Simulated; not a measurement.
# OsBr2 (1T sheet): Hubbard U and Hund's J by constrained RPA, part 2 of 3

How strongly is the local Coulomb interaction screened in OsBr2 (1T sheet)?

Non-magnetic LDA, then constrained RPA, plane waves, PAW.

So far. Step 2 (LDA bands and orbital weights): The gap is indirect, with the least direct gap 0.010 eV higher. Step 3 (Constrained RPA: Os eg, bands c1 to c2, 6×6×1 mesh …): On the Os eg shell, screening brings the on-site interaction from 8.4 eV down to U = 2.12 eV.

## Step 4: Constrained RPA: Os t2g, bands v3 to v1, 6×6×1 mesh, medium accuracy

Level of this step: constrained RPA on LDA, plane waves, PAW.

input.yaml

```yaml
crystal:
  lattice:
    - [0.0, 2.65290628, 2.65290628]
    - [2.65290628, -2.65290628, 0.0]
    - [17.46662, 17.46662, -17.46662]
  atoms:
    - { symbol: Os, position: [0.0, 0.0, 0.3177617107] }
    - { symbol: Br, position: [0.3333333333, 0.6666666667, 0.3584294987] }
    - { symbol: Br, position: [0.6666666667, 0.3333333333, 0.2770939227] }
  periodic: [true, true, false]
kpoints:
  mp_grid: { grid: [6, 6, 1] }
hamiltonian:
  xc: lda
scf:
  occupations: { method: gaussian, width: 0.08 }
  n_extra_bands: 19
  max_iter: 150
  lower_state_search: "off"
output:
  crpa:
    kmesh: [6, 6, 1]
    target_bands: [v3, v1]
    projections: [{ species: Os, l: d, shell: 5, orbitals: [dxz, dyz, dxy] }]
  local_orbitals:
    kmesh: [12, 12, 1]
    orbitals: [{ species: Os, l: d, shell: 5, orbitals: [dxz, dyz, dxy] }]
    window: { bands: [v3, v1] }
    seedname: lo
```

The run is started by

```sh
$ dft run input.yaml --threads 4 --pin off --max-ram 14745MiB --backend cpu --events-out ev --progress --plain --runs-dir out
```

Numbers of over 12 decimals in the logs are rounded to 6 here.

The program printed:

```text
[...]
Crystal: 3 atoms, lattice volume = 368.786 Å³
Basis set: ecut = 420 eV, 7253 PW (Γ)
Bands: 34, of which v1, the nominal top of the filled ones, is band 15 counted from 1 (14 counted from 0)
Symmetry: 12 space group operations
[...]
k-points: 7 of 36
[...]
SCF iter   1: F=—  HF=-16505.047442 eV  |F-HF|=—  |Δ(HF+E_count)|=         —  Δρ=4.45e-3  dr2=4.32e-2  ethr=1.77e-3  ⟨swp⟩=13.0  Hψ=2119  notcnv=0  defer=47
[...]
SCF iter   7: F=-16505.037377 eV  HF=-16505.037377 eV  |F-HF|=1.15e-7  |Δ(HF+E_count)|=   2.56e-6  Δρ=3.27e-6  dr2=1.89e-8  ethr=3.33e-10  ⟨swp⟩=18.9  Hψ=2335  notcnv=0
SCF 1 converged in 7 iterations: F = -16505.037377 eV  dr2 = 1.89e-8
[...]
cRPA screening: q 1/36
cRPA screening: q 2/36
cRPA screening: q 8/36 (q-point 3)
cRPA screening: q 14/36 (q-point 4)
cRPA screening: q 17/36 (q-point 8)
cRPA screening: q 23/36 (q-point 9)
cRPA screening: q 35/36 (q-point 15)
SCF converged after 7 iterations
Free energy (F): -16505.037377 eV
[...]
Internal energy: -16505.037377 eV  (E = F + TS)
E sigma→0 (E₀):  -16505.037377 eV
Fermi energy:    -3.842007 eV
[...]
--- Band table (eV; the first three rows and the last of 7) ---
  k-point 0: bands = [... 11 lower, -7.7855, -6.0594, -6.0594, -4.9227, -2.0820, -2.0820, -1.6597 (-1.6597°), -0.6066 (-0.6066°), ... 15 higher]
  k-point 1: bands = [... 11 lower, -7.6930, -5.8681, -5.4394, -4.5296, -3.1544, -2.4002, -0.8289 (-0.8289°), -0.0949 (-0.0966°), ... 15 higher]
  k-point 2: bands = [... 11 lower, -8.0456, -5.9021, -5.0804, -4.7106, -3.0098, -2.4126, -0.5142, 0.6561 (0.6560°), ... 15 higher]
  k-point 6: bands = [... 11 lower, -9.1586, -5.6570, -4.8020, -4.8020, -2.8233, -2.8233, 0.8893, 2.4037, ... 15 higher]
  ° read free of the cell's end (the report's vacuum.weakly_bound_levels)
[...]
χ-basis size per q: N_G = 1310..1353
[...]
Site 0, 5D, 3 of 5 d orbitals (Wannier functions 1, 2, 3; wannier90's mr 2, 3, 5):
      screened: U = 2.5750 eV, U' = 1.9937 eV, J = 0.2600 eV
      screened, to within: U = 5.9e-3 eV, U' = 5.9e-3 eV, J = 6.7e-4 eV
      bare: V = 10.8631 eV, V' = 9.9843 eV, J = 0.3999 eV
[...]
```

Wall time 2.1 min (4 threads of Arm Neoverse V1, shared host); peak memory 1.8 GiB; 8.1 min of CPU time.

Numbers from this step:

| Quantity | Value |
| --- | --- |
| U | 2.575 eV |
| U prime (inter-orbital) | 1.994 eV |
| J | 0.2600 eV |
| bare V | 10.86 eV |
| bare J | 0.3999 eV |
| stated bound on U | 0.005888 eV |
| U over bare V | 0.2370 |
| electrons in the window | 6 |
| head of the constrained inverse dielectric matrix | 0.5670 |
| least eigenvalue of the projection's overlap | 0.6630 |
| target functions | 3 |
| bands in the sums | 30 |
| r.m.s. miss of the model bands | 8.45e-4 eV |
| width of the target bands | 1.579 eV |
| weight of the projected orbitals in the window | 0.8577 |

On the Os t2g shell, screening brings the on-site interaction from 10.9 eV down to U = 2.58 eV.

Kanamori averages over each shell's functions. Crpa shells, by row:

```
site  element  shell  orbitals  U (eV)  U' (eV)  J (eV)  bare V (eV)  bare V' (eV)  bare J (eV)  bound on U (eV)
   1       Os     5D         3   2.575    1.994    0.26        10.86         9.984       0.3999         0.005888
```

Density-density elements U_iijj, eV. U matrix, by row:

```
orbital  Os1 dxz  Os1 dyz  Os1 dxy
Os1 dxz    2.575    1.994    1.994
Os1 dyz    1.994    2.575    1.994
Os1 dxy    1.994    1.994    2.575
```

Exchange elements U_ijji, eV. J matrix, by row:

```
orbital  Os1 dxz  Os1 dyz  Os1 dxy
Os1 dxz        -     0.26     0.26
Os1 dyz     0.26        -     0.26
Os1 dxy     0.26     0.26        -
```

Projected local orbitals of the target window. Electronic bands along the path, in eV, zero at the Fermi level; # counts the bands kept:

```
  point     #1     #2     #3
      Γ  -2.22  -2.22  -1.08
halfway  -2.03  -1.31  -0.65
      M  -2.09  -1.37  -1.33
halfway  -1.74  -1.22  -1.22
      K  -1.81  -0.96  -0.96
halfway  -1.75  -1.25  -0.80
      Γ  -2.22  -2.22  -1.08
```

The same for Kohn-Sham, solved directly:

```
point     #1     #2     #3
    Γ  -2.22  -2.22  -1.08
    M  -2.09  -1.37  -1.33
    K  -1.81  -0.96  -0.96
    Γ  -2.22  -2.22  -1.08
```

The first set of electronic bands as a text plot (rows in eV):

```
   -0.7 |       ****                                  *****
   -0.7 |     **    **
   -0.8 |                                           **     **
   -0.9 |   **
   -0.9 |             **              *********
   -1.0 | **                         *  *      ***           ***
   -1.1 |*                            **   **     **            *
   -1.1 |               **          **
   -1.2 |                          **
   -1.3 |           ******      ***          **     **
   -1.3 |         **      *********            ***
   -1.4 |                   ****
   -1.5 |       **                                    ***
   -1.5 |
   -1.6 |                                      ***
   -1.7 |     **                             **   **     **
   -1.7 |                          **               **
   -1.8 |                         *  ********         ***
   -1.9 |                       **                       **
   -1.9 |   **                                             **
   -2.0 |                      *                           **
   -2.1 |   **************    *
   -2.1 | **              ****                               ***
   -2.2 |***                                                    *
         Γ                   M           K                      Γ
```

Onsite levels, by row:

```
orbital  level less Fermi level (eV)
Os1 dxz                       -1.389
Os1 dyz                       -1.389
Os1 dxy                       -1.389
```

Largest distinct elements between sites. Hoppings, by row:

```
   from       to     cell  distance (Å)   t (eV)
Os1 dxz  Os1 dxz    1 1 0         3.752  -0.1416
Os1 dxy  Os1 dxy   0 -2 0         7.504  -0.1337
Os1 dxy  Os1 dyz  -1 -1 0         3.752  -0.1065
Os1 dyz  Os1 dxz  -2 -1 0         6.498  -0.0666
Os1 dxy  Os1 dxy    1 1 0         3.752   0.0487
Os1 dxz  Os1 dxy    0 1 0         3.752  -0.0477
Os1 dxz  Os1 dyz  -2 -2 0         7.504   0.0116
Os1 dxy  Os1 dxy    0 3 0         11.26  -0.0095
Os1 dyz  Os1 dyz   -2 1 0         9.926  -0.0072
Os1 dxy  Os1 dxz    2 3 0         9.926   0.0063
Os1 dyz  Os1 dyz    2 1 0         6.498  -0.0062
Os1 dxy  Os1 dxy   0 -4 0         15.01   -0.005
```

## Step 5: Constrained RPA: Os d, bands v3 to c2, 6×6×1 mesh, medium accuracy

input.yaml, the sections that differ from step 4:

```yaml
output:
  crpa:
    kmesh: [6, 6, 1]
    target_bands: [v3, c2]
    projections: [{ species: Os, l: d, shell: 5 }]
  local_orbitals:
    kmesh: [12, 12, 1]
    orbitals: [{ species: Os, l: d, shell: 5 }]
    window: { bands: [v3, c2] }
    seedname: lo
# crystal, kpoints, hamiltonian, scf: as in step 4
```

The program printed:

```text
[...]
Crystal: 3 atoms, lattice volume = 368.786 Å³
Basis set: ecut = 420 eV, 7253 PW (Γ)
Bands: 34, of which v1, the nominal top of the filled ones, is band 15 counted from 1 (14 counted from 0)
Symmetry: 12 space group operations
[...]
k-points: 7 of 36
[...]
SCF iter   1: F=—  HF=-16505.047442 eV  |F-HF|=—  |Δ(HF+E_count)|=         —  Δρ=4.45e-3  dr2=4.32e-2  ethr=1.77e-3  ⟨swp⟩=13.0  Hψ=2119  notcnv=0  defer=47
[...]
SCF iter   7: F=-16505.037377 eV  HF=-16505.037377 eV  |F-HF|=1.15e-7  |Δ(HF+E_count)|=   2.56e-6  Δρ=3.27e-6  dr2=1.89e-8  ethr=3.33e-10  ⟨swp⟩=18.9  Hψ=2335  notcnv=0
SCF 1 converged in 7 iterations: F = -16505.037377 eV  dr2 = 1.89e-8
[...]
cRPA screening: q 1/36
cRPA screening: q 2/36
cRPA screening: q 8/36 (q-point 3)
cRPA screening: q 14/36 (q-point 4)
cRPA screening: q 17/36 (q-point 8)
cRPA screening: q 23/36 (q-point 9)
cRPA screening: q 35/36 (q-point 15)
SCF converged after 7 iterations
Free energy (F): -16505.037377 eV
[...]
Internal energy: -16505.037377 eV  (E = F + TS)
E sigma→0 (E₀):  -16505.037377 eV
Fermi energy:    -3.842007 eV
[...]
--- Band table (eV; the first three rows and the last of 7) ---
  k-point 0: bands = [... 11 lower, -7.7855, -6.0594, -6.0594, -4.9227, -2.0820, -2.0820, -1.6597 (-1.6597°), -0.6066 (-0.6066°), ... 15 higher]
  k-point 1: bands = [... 11 lower, -7.6930, -5.8681, -5.4394, -4.5296, -3.1544, -2.4002, -0.8289 (-0.8289°), -0.0949 (-0.0966°), ... 15 higher]
  k-point 2: bands = [... 11 lower, -8.0456, -5.9021, -5.0804, -4.7106, -3.0098, -2.4126, -0.5142, 0.6561 (0.6560°), ... 15 higher]
  k-point 6: bands = [... 11 lower, -9.1586, -5.6570, -4.8020, -4.8020, -2.8233, -2.8233, 0.8893, 2.4037, ... 15 higher]
  ° read free of the cell's end (the report's vacuum.weakly_bound_levels)
[...]
χ-basis size per q: N_G = 1310..1353
[...]
Site 0, 5D, 5 of 5 d orbitals (Wannier functions 1, 2, 3, 4, 5; wannier90's mr 1, 2, 3, 4, 5):
      screened: U = 3.4110 eV, U' = 2.8419 eV, J = 0.2505 eV
      screened d-shell averages: U_bar = F0 = 2.9557 eV, J_bar = 0.3643 eV
      screened, to within: U = 9.0e-3 eV, U' = 9.0e-3 eV, J = 4.7e-4 eV
      screened d-shell averages, to within: U_bar = 8.1e-3 eV, J_bar = 6.9e-4 eV
      bare: V = 10.5130 eV, V' = 9.6729 eV, J = 0.3526 eV
      bare d-shell averages: V_bar = F0 = 9.8409 eV, J_bar = 0.5206 eV
[...]
```

It took 3.5 min on 4 threads; peak memory 2 GiB.

Numbers from this step:

| Quantity | Value |
| --- | --- |
| U | 3.411 eV |
| U prime (inter-orbital) | 2.842 eV |
| J | 0.2505 eV |
| bare V | 10.51 eV |
| bare J | 0.3526 eV |
| stated bound on U | 0.008944 eV |
| U over bare V | 0.3245 |
| electrons in the window | 6 |
| head of the constrained inverse dielectric matrix | 0.6703 |
| least eigenvalue of the projection's overlap | 0.5360 |
| target functions | 5 |
| bands in the sums | 34 |
| r.m.s. miss of the model bands | 0.001571 eV |
| width of the target bands | 3.977 eV |
| weight of the projected orbitals in the window | 0.7437 |

On the Os d shell, screening brings the on-site interaction from 10.5 eV down to U = 3.41 eV.

Kanamori averages over each shell's functions. Crpa shells, by row:

```
site  element  shell  orbitals  U (eV)  U' (eV)  J (eV)  bare V (eV)  bare V' (eV)  bare J (eV)  bound on U (eV)
   1       Os     5D         5   3.411    2.842  0.2505        10.51         9.673       0.3526         0.008944
```

Density-density elements U_iijj, eV. U matrix, by row:

```
   orbital  Os1 dz2  Os1 dxz  Os1 dyz  Os1 dx2-y2  Os1 dxy
   Os1 dz2    3.088    2.886    2.886       2.535    2.695
   Os1 dxz    2.886    3.626    2.983       2.759    2.983
   Os1 dyz    2.886    2.983    3.626       2.759    2.983
Os1 dx2-y2    2.535    2.759    2.759       3.088     2.95
   Os1 dxy    2.695    2.983    2.983        2.95    3.626
```

Exchange elements U_ijji, eV. J matrix, by row:

```
   orbital  Os1 dz2  Os1 dxz  Os1 dyz  Os1 dx2-y2  Os1 dxy
   Os1 dz2        -    0.198    0.198       0.276    0.271
   Os1 dxz    0.198        -    0.299       0.246    0.299
   Os1 dyz    0.198    0.299        -       0.246    0.299
Os1 dx2-y2    0.276    0.246    0.246           -    0.174
   Os1 dxy    0.271    0.299    0.299       0.174        -
```

Projected local orbitals of the target window. The electronic bands at the labelled points (eV, zero at the Fermi level; v1 is the highest filled band, c1 the lowest empty one):

```
  point     v3     v2     v1    c1    c2
      Γ  -2.22  -2.22  -1.08  1.76  1.76
halfway  -2.03  -1.31  -0.65  0.51  1.34
      M  -2.09  -1.37  -1.33  1.57  1.67
halfway  -1.74  -1.22  -1.22  1.13  1.39
      K  -1.81  -0.96  -0.96  1.02  1.02
halfway  -1.75  -1.25  -0.80  0.76  0.80
      Γ  -2.22  -2.22  -1.08  1.76  1.76
```

The same for Kohn-Sham, solved directly:

```
point     v3     v2     v1    c1    c2
    Γ  -2.22  -2.22  -1.08  1.76  1.76
    M  -2.09  -1.37  -1.33  1.57  1.67
    K  -1.81  -0.96  -0.96  1.02  1.02
    Γ  -2.22  -2.22  -1.08  1.76  1.76
```

The first set of electronic bands as a text plot (rows in eV):

```
    1.7 |+++++            +++++                              ++++
    1.5 | ++  ++      +++++++++++++                        +++++
    1.3 |       ++++++          ++ ++        ++
    1.2 |   ++          ++        ++ +++   ++  +++       ++
    1.0 |             ++            +++++++       ++  +++  ++
    0.8 |     ++                           +++++++  ++
    0.7 |           ++                            +++++++++
    0.5 |       ++++
    0.4 |
    0.2 |
    0.0 |
   -0.1 |
   -0.3 |
   -0.5 |
   -0.6 |     ******                                  *****
   -0.8 |   **      **                              **     **
   -1.0 | **          **             *************           ***
   -1.1 |*              **         ***     **     **            *
   -1.3 |         *****************          *****  **
   -1.5 |       **                                    ***
   -1.6 |     **                             *******     **
   -1.8 |                       *************       *******
   -2.0 |   **********         *                           **
   -2.1 |*****        *********                              ****
         Γ                   M           K                      Γ
```

(Continued in part 3 of 3.)

[Paths, hosts, dates, memory and timing lines, banners, echoed tables and standing remarks are left out of the program output.]

[Logs are printed without paths, hosts, clocks, repeated set-up lines and the standing remarks that a program may print on its own settings, such as how far it seeks lower states.]

[Runs of the session that timed out or met a known fault of the program may be left out.]

[Hosts, paths, dates, database ids (printed as entryN), source tags and the programs' standing remarks are cut or masked in the printed files.]
